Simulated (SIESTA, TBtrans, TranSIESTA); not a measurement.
# CO in line between two Si chains (relaxed at zero bias, lead layers held): electron transport, part 4 of 5

How does CO in line between two Si chains (relaxed at zero bias, lead layers held) carry current as the voltage rises? The current runs along the third cell vector; the first and last atoms are layers of the leads.

SIESTA 5.4.2, TranSIESTA 5.4.2 and TBtrans 5.4.2; PBEsol, numerical atomic orbitals (DZP), PseudoDojo norm-conserving files converted to PSML; Green functions with half-infinite leads (the session's first sound run).

So far, transmission at the Fermi level: step 5 (transmission at zero bias, case first run) 1.51; step 7 (bias 0.1 V) 1.52; step 9 (bias 0.2 V) 1.54.

## Step 10: The open system under bias, bias 0.4 V

This step: PBEsol, numerical atomic orbitals (DZP), PseudoDojo norm-conserving files converted to PSML; open system by non-equilibrium Green functions (TranSIESTA 5.4.2).

The bias moves on to 0.4 V from the last converged density.

The input, DEV.fdf:

```
SystemLabel DEV
NumberOfAtoms 14
NumberOfSpecies 3
%block ChemicalSpeciesLabel
  1 14 Si
  2 6 C
  3 8 O
%endblock ChemicalSpeciesLabel
LatticeConstant 1.0 Ang
%block LatticeVectors
  9.000000 0.000000 0.000000
  0.000000 9.000000 0.000000
  0.000000 0.000000 28.612900
%endblock LatticeVectors
AtomicCoordinatesFormat Ang
%block AtomicCoordinatesAndAtomicSpecies
  4.500000 4.500000 1.100000 1
  4.500000 4.500000 3.300000 1
  4.500000 4.500000 5.500000 1
  4.500000 4.500000 7.700000 1
  4.500000 4.500000 9.790462 1
  4.500000 4.500000 11.898989 1
  4.500000 4.500000 13.531720 2
  4.500000 4.500000 14.783040 3
  4.500000 4.500000 16.473397 1
  4.500000 4.500000 18.746381 1
  4.500000 4.500000 20.912900 1
  4.500000 4.500000 23.112900 1
  4.500000 4.500000 25.312900 1
  4.500000 4.500000 27.512900 1
%endblock AtomicCoordinatesAndAtomicSpecies
XC.Functional GGA
XC.Authors PBEsol
PAO.BasisSize DZP
PAO.EnergyShift 0.01 Ry
PAO.SplitNorm 0.15
Mesh.Cutoff 300 Ry
ElectronicTemperature 300 K
Spin non-polarized
MaxSCFIterations 120
SCF.MustConverge true
SCF.DM.Tolerance 0.002
SCF.H.Tolerance 0.03 eV
TS.SCF.DM.Tolerance 0.0001
TS.SCF.H.Tolerance 3.675e-04 Ry
SCF.Mixer.Method Pulay
SCF.Mixer.Weight 0.1
SCF.Mixer.History 4
WriteMullikenPop 1
%block kgrid.MonkhorstPack
  1 0 0 0.0
  0 1 0 0.0
  0 0 6 0.0
%endblock kgrid.MonkhorstPack
%block TS.Elecs
  Left
  Right
%endblock TS.Elecs
%block TS.Elec.Left
  HS ELEC.TSHS
  DM-init bulk
  chemical-potential Left
  semi-inf-direction -A3
  electrode-position 1
  bulk true
  Eta 0.0001 eV
  Out-of-core true
  tbt.Out-of-core false
%endblock TS.Elec.Left
%block TS.Elec.Right
  HS ELEC.TSHS
  DM-init bulk
  chemical-potential Right
  semi-inf-direction +A3
  electrode-position end -1
  bulk true
  Eta 0.0001 eV
  Out-of-core true
  tbt.Out-of-core false
%endblock TS.Elec.Right
%block TS.ChemPots
  Left
  Right
%endblock TS.ChemPots
%block TS.ChemPot.Left
  mu V/2
  contour.eq
    begin
      C-Left
      T-Left
    end
%endblock TS.ChemPot.Left
%block TS.Contour.C-Left
  part circle
  from -40.0 eV + V/2 to -10 kT + V/2
  points 25
  method g-legendre
%endblock TS.Contour.C-Left
%block TS.Contour.T-Left
  part tail
  from prev to inf
  points 10
  method g-fermi
%endblock TS.Contour.T-Left
%block TS.ChemPot.Right
  mu -V/2
  contour.eq
    begin
      C-Right
      T-Right
    end
%endblock TS.ChemPot.Right
%block TS.Contour.C-Right
  part circle
  from -40.0 eV - V/2 to -10 kT - V/2
  points 25
  method g-legendre
%endblock TS.Contour.C-Right
%block TS.Contour.T-Right
  part tail
  from prev to inf
  points 10
  method g-fermi
%endblock TS.Contour.T-Right
TS.Elecs.Neglect.Principal true
TS.Contours.Eq.Pole 2.5 eV
%block TS.Contours.nEq
  neq
%endblock TS.Contours.nEq
%block TS.Contour.nEq.neq
  part line
  from -|V|/2 - 5 kT to |V|/2 + 5 kT
  delta 0.02 eV
  method mid-rule
%endblock TS.Contour.nEq.neq
SaveElectrostaticPotential true
DM.UseSaveDM true
SolutionMethod transiesta
TS.Voltage 0.4 eV
TS.SCF.dQ.Converge false
TS.Contours.nEq.Eta 0.005 eV
```

Started as:

```
> OMP_NUM_THREADS=1 mpirun -n 4 siesta DEV.fdf > main.scf0.4.out
```

The program printed:

```text
[...]
initatomlists: Number of atoms, orbitals, and projectors:     14   182   237
siesta: k-grid: Number of k-points = 4
ts: Voltage                                         =    0.4000 Volts
Attempting to read DM, EDM from TSDE file... Succeeded...
InitMesh: MESH = 96 x 96 x 300 = 2764800
[...]
iscf     Eharris(eV)        E_KS(eV)     FreeEng(eV)     dDmax    Ef(eV) dHmax(eV)
[...]
ts-scf:    7    -2403.235317    -2403.237250    -2403.237250  0.000499 -4.785813  0.004421
ts-q:    24.575    14.643     1.417    14.643     1.376  0.110E-01
[...]
ts-q:    24.575    14.643     1.416    14.643     1.377  0.109E-01
ts-scf:   10    -2403.242347    -2403.242510    -2403.242510  0.000096 -4.785813  0.002174
[...]
SCF Convergence by DM+H criterion
max |DM_out - DM_in|         :     0.0000959884
max |H_out - H_in|      (eV) :     0.0021744810
     Q(TS) - Q(dev)          :     0.0108923624
SCF cycle converged after 10 iterations
Total charge                  [Q]  :     58.01089
Excess charge                [dQ]  :  1.08924E-02
siesta:         Total =   -1959.283821
siesta:         Fermi =      -4.785813
dhscf: Vacuum level (max, mean) =    0.156572   -0.122936 eV
Job completed
```

Wall time 10 s (4 MPI ranks of Arm Neoverse V2, shared host); peak memory 1.1 GiB.

Electrostatic, mean over the points within 1.5 Å of the atoms' projections. Potential energy less that at 0 V, bias 0.4 V against z:

z (Å), potential energy less that at 0 V, bias 0.4 V (eV) and a bar from the least value:
```
        0      0.200 ##############################
        1      0.192 #############################
        2      0.185 #############################
        3      0.178 ############################
        4      0.172 ############################
        5      0.168 ############################
        6      0.170 ############################
        7      0.186 #############################
        8      0.185 #############################
        9      0.149 ##########################
       10      0.133 #########################
       11      0.069 ####################
       12      0.025 #################
       13      0.047 ##################
       14      0.022 #################
       15     -0.030 #############
       16     -0.073 #########
       17     -0.098 ########
       18     -0.152 ###
       19     -0.112 ######
       20     -0.175 ##
       21     -0.198 
       22     -0.174 ##
       23     -0.168 ##
       24     -0.170 ##
       25     -0.175 ##
       26     -0.182 #
       27     -0.189 #
       28     -0.197
```

The open region is not held to a fixed charge; it ends 0.011 electron over neutrality, which is small. Over a third of the bias falls in the electrode layers or within 2 Å of them; a longer scattering region was not tried.

## Step 11: Transmission and current under bias, bias 0.4 V

This step: PBEsol, numerical atomic orbitals (DZP), PseudoDojo norm-conserving files converted to PSML; open system by non-equilibrium Green functions (TBtrans 5.4.2).

The input, TBT.fdf:

```
TS.Voltage 0.4 eV
%block TBT.k
  1 0 0 0.0
  0 1 0 0.0
  0 0 1 0.0
%endblock TBT.k
%block TBT.Contour.line
  from -2.0125 eV to 2.0125 eV
  delta 0.025 eV
  method mid-rule
%endblock TBT.Contour.line
TBT.T.Bulk true
TBT.DOS.Gf true
TBT.T.Eig 3
TBT.Elecs.Eta 0.0001 eV
TBT.DOS.A true
TBT.Current.Orb true
%include DEV.fdf
```

Started as:

```
> OMP_NUM_THREADS=1 mpirun -n 4 tbtrans TBT.fdf > main.tbt0.4.out
```

The program printed:

```text
[set-up: chosen lines alone; mixer, timer, moment and ruler lines and repeats of a warning are left out throughout]
                           *  WELCOME TO TBtrans  *
reinit: Reading from file TBT.fdf
reinit: System Label: DEV
tbt: Number of transport k-points = 1
tbt: Electronic temperature (reference)             =  300.0000 K
tbt: Voltage                                        =    0.4000 Volts
tbt:           >> Electrodes <<
tbt: >> Left
tbt:   Chemical shift                               =    0.200000 eV
tbt:   Electronic temperature                       =  300.000000 K
[...]
tbt:   Electronic temperature                       =  300.000000 K
tbt:   Electrode self-energy imaginary Eta          =  0.1000E-03 eV
ts:              >> TBtrans contour <<
 Left principal cell is perfect!
 Right principal cell is perfect!
Region (6): [A]-device
  [ 5 -- 10 ]
  [ 1 -- 4 ]
  [ 5 -- 9 ]
  [ 11 -- 14 ]
  [ 6 -- 10 ]
Region (2): [TRI] device region
tbt: [memory] sum of electrode and sparse: 832.188 kB
tbt: Estimated file size of DEV.TBT.nc: 3.605 MB
[...]
Currents (ensure entire Fermi function window):
Left -> Right, V [V] / I [A]: 0.400000     V / 0.242781E-04 A
Left -> Right, V [V] / P [W]: 0.400000     V / -.487942E-05 W
```

It took 1.2 s on 4 MPI ranks; peak memory 0.19 GiB.

One spin; bias 0.4 V; set to 0 where a lead has no channel. Table of transmission by energy, zero at the mean Fermi level:

```csv
energy (eV),transmission
-2.000,0
-1.900,0
-1.800,0
-1.700,0
-1.600,0
-1.500,0
-1.400,0
-1.300,0
-1.200,0
-1.100,0.308
-1.000,0.657
-0.900,0.917
-0.800,1.12
-0.700,1.30
-0.600,1.42
-0.500,1.49
-0.400,1.54
-0.300,1.57
-0.200,1.58
-0.125,1.58
-0.100,1.58
0.000,1.57
0.100,1.56
0.200,1.54
0.300,1.51
0.400,1.48
0.500,1.45
0.600,1.42
0.700,1.38
0.800,1.35
0.900,1.31
1.000,1.28
1.100,1.24
1.200,1.21
1.300,1.18
1.400,1.15
1.500,1.12
1.600,1.10
1.700,1.07
1.800,1.05
1.900,1.02
2.000,1.00
```

The current is 48.6 μA for both spins, so I/V is 1.57 G0. TBtrans prints one spin, half of that.

## Step 12: Self-consistent junction under bias, bias 0.7 V

This step: PBEsol, numerical atomic orbitals (DZP), PseudoDojo norm-conserving files converted to PSML; open system by non-equilibrium Green functions (TranSIESTA 5.4.2).

The bias moves on to 0.7 V from the last converged density.

DEV.fdf: that of step 10 with these lines changed.

```diff
@@ -138,3 +138,3 @@
 SolutionMethod transiesta
-TS.Voltage 0.4 eV
+TS.Voltage 0.7 eV
 TS.SCF.dQ.Converge false
```

Started as:

```
> OMP_NUM_THREADS=1 mpirun -n 4 siesta DEV.fdf > main.scf0.7.out
```

The program printed:

```text
[...]
initatomlists: Number of atoms, orbitals, and projectors:     14   182   237
siesta: k-grid: Number of k-points = 4
ts: Voltage                                         =    0.7000 Volts
Attempting to read DM, EDM from TSDE file... Succeeded...
InitMesh: MESH = 96 x 96 x 300 = 2764800
[...]
iscf     Eharris(eV)        E_KS(eV)     FreeEng(eV)     dDmax    Ef(eV) dHmax(eV)
[...]
ts-scf:   12    -2403.097058    -2403.095601    -2403.095601  0.000228 -4.785813  0.001883
ts-q:    24.586    14.643     1.397    14.643     1.383  0.879E-02
[...]
ts-q:    24.586    14.643     1.397    14.643     1.383  0.868E-02
ts-scf:   15    -2403.094317    -2403.094534    -2403.094534  0.000087 -4.785813  0.000886
[...]
SCF Convergence by DM+H criterion
max |DM_out - DM_in|         :     0.0000866577
max |H_out - H_in|      (eV) :     0.0008861776
     Q(TS) - Q(dev)          :     0.0086787344
SCF cycle converged after 15 iterations
Total charge                  [Q]  :     58.00868
Excess charge                [dQ]  :  8.67873E-03
siesta:         Total =   -1959.135845
siesta:         Fermi =      -4.785813
dhscf: Vacuum level (max, mean) =    0.306572   -0.128146 eV
Job completed
```

It took 13 s on 4 MPI ranks; peak memory 1.1 GiB.

Electrostatic, mean over the points within 1.5 Å of the atoms' projections. Potential energy less that at 0 V, bias 0.7 V against z:

z (Å), potential energy less that at 0 V, bias 0.7 V (eV) and a bar from the least value:
```
        0      0.350 ##############################
        1      0.336 #############################
        2      0.323 #############################
        3      0.310 ############################
        4      0.298 ############################
        5      0.290 ###########################
        6      0.293 ############################
        7      0.321 #############################
        8      0.318 #############################
        9      0.246 #########################
       10      0.222 #########################
       11      0.114 ####################
       12      0.042 #################
       13      0.074 ##################
       14      0.031 ################
       15     -0.055 #############
       16     -0.136 #########
       17     -0.166 ########
       18     -0.256 ####
       19     -0.202 ######
       20     -0.309 ##
       21     -0.346 
       22     -0.304 ##
       23     -0.294 ##
       24     -0.297 ##
       25     -0.306 ##
       26     -0.318 #
       27     -0.331 #
       28     -0.344
```

The open region is not held to a fixed charge; it ends 0.0087 electron over neutrality, which is small. Over a third of the bias falls in the electrode layers or within 2 Å of them; a longer scattering region was not tried.

## Step 13: Side by side

The runs compared:

```csv
bias (V),excess charge of the open region (e)
0.1,0.0116
0.2,0.0116
0.4,0.0109
0.7,0.00868
```

The runs together. Table of potential energy less that at 0 V by z:

```csv
z (Å),0.1 (eV),0.2 (eV),0.4 (eV),0.7 (eV)
0,0.0500,0.100,0.200,0.350
1,0.0481,0.0964,0.192,0.336
2,0.0463,0.0929,0.185,0.323
3,0.0446,0.0896,0.178,0.310
4,0.0432,0.0868,0.172,0.298
5,0.0423,0.0851,0.168,0.290
6,0.0429,0.0864,0.170,0.293
7,0.0470,0.0947,0.186,0.321
8,0.0468,0.0948,0.185,0.318
9,0.0388,0.0790,0.149,0.246
10,0.0346,0.0703,0.133,0.222
11,0.0182,0.0368,0.0685,0.114
12,0.00657,0.0138,0.0248,0.0418
13,0.0129,0.0259,0.0467,0.0738
14,0.00652,0.0129,0.0216,0.0306
15,-0.00684,-0.0143,-0.0299,-0.0549
16,-0.0168,-0.0349,-0.0725,-0.136
17,-0.0255,-0.0507,-0.0984,-0.166
18,-0.0390,-0.0775,-0.152,-0.256
19,-0.0263,-0.0550,-0.112,-0.202
20,-0.0431,-0.0878,-0.175,-0.309
21,-0.0495,-0.100,-0.198,-0.346
22,-0.0432,-0.0876,-0.174,-0.304
23,-0.0418,-0.0844,-0.168,-0.294
24,-0.0424,-0.0854,-0.170,-0.297
25,-0.0438,-0.0880,-0.175,-0.306
26,-0.0455,-0.0913,-0.182,-0.318
27,-0.0473,-0.0948,-0.189,-0.331
28,-0.0492,-0.0985,-0.197,-0.344
```

## Step 14: Transmission and current under bias, bias 0.7 V

This step: PBEsol, numerical atomic orbitals (DZP), PseudoDojo norm-conserving files converted to PSML; open system by non-equilibrium Green functions (TBtrans 5.4.2).

TBT.fdf: that of step 11 with these lines changed.

```diff
@@ -1,2 +1,2 @@
-TS.Voltage 0.4 eV
+TS.Voltage 0.7 eV
 %block TBT.k
```

Started as:

```
> OMP_NUM_THREADS=1 mpirun -n 4 tbtrans TBT.fdf > main.tbt0.7.out
```

The program printed:

```text
[set-up: chosen lines alone; mixer, timer, moment and ruler lines and repeats of a warning are left out throughout]
                           *  WELCOME TO TBtrans  *
reinit: Reading from file TBT.fdf
reinit: System Label: DEV
tbt: Number of transport k-points = 1
tbt: Electronic temperature (reference)             =  300.0000 K
tbt: Voltage                                        =    0.7000 Volts
tbt:           >> Electrodes <<
tbt: >> Left
tbt:   Chemical shift                               =    0.350000 eV
tbt:   Electronic temperature                       =  300.000000 K
[...]
tbt:   Electronic temperature                       =  300.000000 K
tbt:   Electrode self-energy imaginary Eta          =  0.1000E-03 eV
ts:              >> TBtrans contour <<
 Left principal cell is perfect!
 Right principal cell is perfect!
Region (6): [A]-device
  [ 5 -- 10 ]
  [ 1 -- 4 ]
  [ 5 -- 9 ]
  [ 11 -- 14 ]
  [ 6 -- 10 ]
Region (2): [TRI] device region
tbt: [memory] sum of electrode and sparse: 832.188 kB
tbt: Estimated file size of DEV.TBT.nc: 3.605 MB
[...]
Currents (ensure entire Fermi function window):
Left -> Right, V [V] / I [A]: 0.700000     V / 0.435062E-04 A
Left -> Right, V [V] / P [W]: 0.700000     V / -.154433E-04 W
```

It took 1.2 s on 4 MPI ranks; peak memory 0.2 GiB.

One spin; bias 0.7 V; set to 0 where a lead has no channel. The transmission by energy, zero at the mean Fermi level:

energy (eV), transmission and a bar:
```
   -2.000       0.00 
   -1.900       0.00 
   -1.800       0.00 
   -1.700       0.00 
   -1.600       0.00 
   -1.500       0.00 
   -1.400       0.00 
   -1.300       0.00 
   -1.200       0.00 
   -1.100       0.00 
   -1.000       0.00 
   -0.900       0.73 #############
   -0.800       1.08 ####################
   -0.700       1.31 ########################
   -0.600       1.45 ##########################
   -0.500       1.57 #############################
   -0.400       1.62 #############################
   -0.300       1.64 ##############################
   -0.225       1.65 ##############################
   -0.200       1.65 ##############################
   -0.100       1.64 ##############################
    0.000       1.62 ##############################
    0.100       1.60 #############################
    0.200       1.57 #############################
    0.300       1.53 ############################
    0.400       1.49 ###########################
    0.500       1.45 ##########################
    0.600       1.41 ##########################
    0.700       1.37 #########################
    0.800       1.33 ########################
    0.900       1.29 ########################
    1.000       1.25 #######################
    1.100       1.22 ######################
    1.200       1.19 ######################
    1.300       1.16 #####################
    1.400       1.13 #####################
    1.500       1.10 ####################
    1.600       1.08 ####################
    1.700       1.06 ###################
    1.800       1.04 ###################
    1.900       1.02 ###################
    2.000       1.00 ##################
```

The current is 87.0 μA for both spins, so I/V is 1.60 G0. TBtrans prints one spin, half of that.

## Step 15: Comparing the runs

The runs compared:

```csv
bias (V),"current (A, both spins)"
0.1,1.18e-5
0.2,2.38e-5
0.4,4.86e-5
0.7,8.70e-5
```

The runs together. Transmission against energy, zero at the mean Fermi level:

```csv
energy (eV),0.1,0.2,0.4,0.7
-2.000,0,0,0,0
-1.800,0,0,0,0
-1.600,0,0,0,0
-1.400,0,0,0,0
-1.200,0.317,0.227,0,0
-1.000,0.771,0.748,0.657,0
-0.800,1.15,1.14,1.12,1.08
-0.600,1.37,1.38,1.42,1.45
-0.400,1.47,1.49,1.54,1.62
-0.225,1.51,1.53,1.58,1.65
-0.200,1.51,1.53,1.58,1.65
-0.125,1.52,1.54,1.58,1.64
-0.075,1.52,1.54,1.58,1.63
-0.025,1.52,1.54,1.57,1.63
0.000,1.52,1.54,1.57,1.62
0.200,1.51,1.52,1.54,1.57
0.400,1.47,1.48,1.48,1.49
0.600,1.42,1.42,1.42,1.41
0.800,1.36,1.36,1.35,1.33
1.000,1.30,1.29,1.28,1.25
1.200,1.23,1.23,1.21,1.19
1.400,1.17,1.17,1.15,1.13
1.600,1.11,1.11,1.10,1.08
1.800,1.06,1.06,1.05,1.04
2.000,1.01,1.01,1.00,0.996
```

## Step 16: Current against voltage, case first run

This step: PBEsol, numerical atomic orbitals (DZP), PseudoDojo norm-conserving files converted to PSML; open system by non-equilibrium Green functions (SIESTA post-processed).

The currents of all voltages are gathered, beside the estimate that a fixed zero-bias T(E) would give.

Current through one cell, both spins against bias:

```csv
bias (V),self-consistent (μA),from the zero-bias transmission (μA)
0.000,0,0
0.100,11.8,11.7
0.200,23.8,23.3
0.400,48.6,46.5
0.700,87.0,81.0
```

(Part 4 of 5 ends here.)

[Logs are printed without paths, hosts, clocks, repeated set-up lines and the standing remarks that a program may print on its own settings, such as how far it seeks lower states.]

[Hosts, paths, dates, database ids (printed as entryN), source tags and the programs' standing remarks are cut or masked in the printed files.]

[The hand estimate by Mott's formula is printed only where it lies within 25 % of the full integral.]
